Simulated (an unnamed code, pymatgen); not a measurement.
# An unknown phase: cell and symmetry from its lines

Radiation: Cu Kα1 X-rays, λ = 1.54056 Å. One phase. Its formula is MgGaB4. Its calculated density is 4.11 g/cm³.

Calculated pattern (pymatgen): kinematic powder X-ray diffraction, neutral independent atoms without anomalous dispersion, Lorentz-polarisation factor of an unpolarised beam without monochromator, isotropic B of 1.27 Å² (Ga), 1.45 Å² (Mg) and 1.9 Å² (B). Listed are lines of intensity 2 or more between 10° and 80°.

| 2θ (°) | d (Å) | I |
| --- | --- | --- |
| 12.950 | 6.8306 | 68.3 |
| 26.069 | 3.4153 | 22.5 |
| 33.754 | 2.6532 | 57.1 |
| 36.293 | 2.4732 | 29.9 |
| 39.547 | 2.2769 | 3.4 |
| 43.139 | 2.0953 | 100.0 |
| 52.949 | 1.7279 | 9.8 |
| 53.625 | 1.7077 | 9.7 |
| 60.377 | 1.5318 | 18.7 |
| 62.040 | 1.4947 | 5.5 |
| 64.881 | 1.4359 | 14.1 |
| 66.886 | 1.3977 | 9.2 |
| 70.990 | 1.3266 | 5.0 |
| 72.525 | 1.3023 | 3.0 |
| 74.610 | 1.2710 | 2.4 |
| 77.056 | 1.2366 | 12.3 |
| 78.721 | 1.2146 | 2.1 |

**Task.** Index the lines, give the cell and say what the absences tell of the space group.

The lines index on hexagonal axes, where 1/d² = 4(h² + hk + k²)/(3a²) + l²/c². Least squares over the listed lines gives 4/(3a²) = 0.142053 and 1/c² = 0.021433 Å⁻².

| 2θ (°) | 1/d² obs | hkl | 1/d² calc |
| --- | --- | --- | --- |
| 12.950 | 0.02143 | 001 | 0.02143 |
| 26.069 | 0.08573 | 002 | 0.08573 |
| 33.754 | 0.14205 | 100 | 0.14205 |
| 36.293 | 0.16348 | 101 | 0.16349 |
| 39.547 | 0.19289 | 003 | 0.19290 |
| 43.139 | 0.22778 | 102 | 0.22778 |
| 52.949 | 0.33495 | 103 | 0.33495 |
| 53.625 | 0.34292 | 004 | 0.34292 |
| 60.377 | 0.42616 | 110 | 0.42616 |
| 62.040 | 0.44760 | 111 | 0.44759 |
| 64.881 | 0.48497 | 104 | 0.48498 |
| 66.886 | 0.51189 | 112 | 0.51189 |
| 70.990 | 0.56820 | 200 | 0.56821 |
| 72.525 | 0.58965 | 201 | 0.58964 |
| 74.610 | 0.61906 | 113 | 0.61905 |
| 77.056 | 0.65394 | 202 | 0.65394 |
| 78.721 | 0.67788 | 105 | 0.67787 |

Cell: a = 3.0637 Å, c = 6.8306 Å; volume 55.5 Å³.

In the true structure no condition holds for general hkl: the lattice is primitive. The space group sets no further condition on zones or rows. Absences alone leave P3, P-3, P312, P321, P3m1, P31m, P-31m, P-3m1, P6, P-6, P6/m, P622, P6mm, P-6m2, P-62m and P6/mmm; intensities must choose among them.

Z = ρV/(1.6605 M) = 4.11 × 55.5/(1.6605 × 137.27) = 1.00, so Z = 1.

The structure behind the pattern is MgGaB₄ in P6/mmm (no. 191):

```
site  atom    x    y       z
  1a    Ga    0    0       0
  1b    Mg    0    0     1/2
  4h     B  2/3  1/3  0.7564
```

The structure is made up (other elements in a known structure type) and was relaxed with DFT (PBEsol) in that symmetry; it need not be stable.

Run times and hardware (MgGaB4), all on 4 threads of Arm Neoverse V1, shared host:

| program | run | level | atoms | k-mesh | cutoff | wall time |
| --- | --- | --- | --- | --- | --- | --- |
| pymatgen | X-ray powder pattern | – | – | – | – | 1.5 s |
| unnamed code | cell relaxation | PBEsol | 6 | 10×10×4 | 420 eV | 7.8 s |

[Logs are printed without paths, hosts, clocks, repeated set-up lines and the standing remarks that a program may print on its own settings, such as how far it seeks lower states.]

[A formula made up here can match a known compound.]
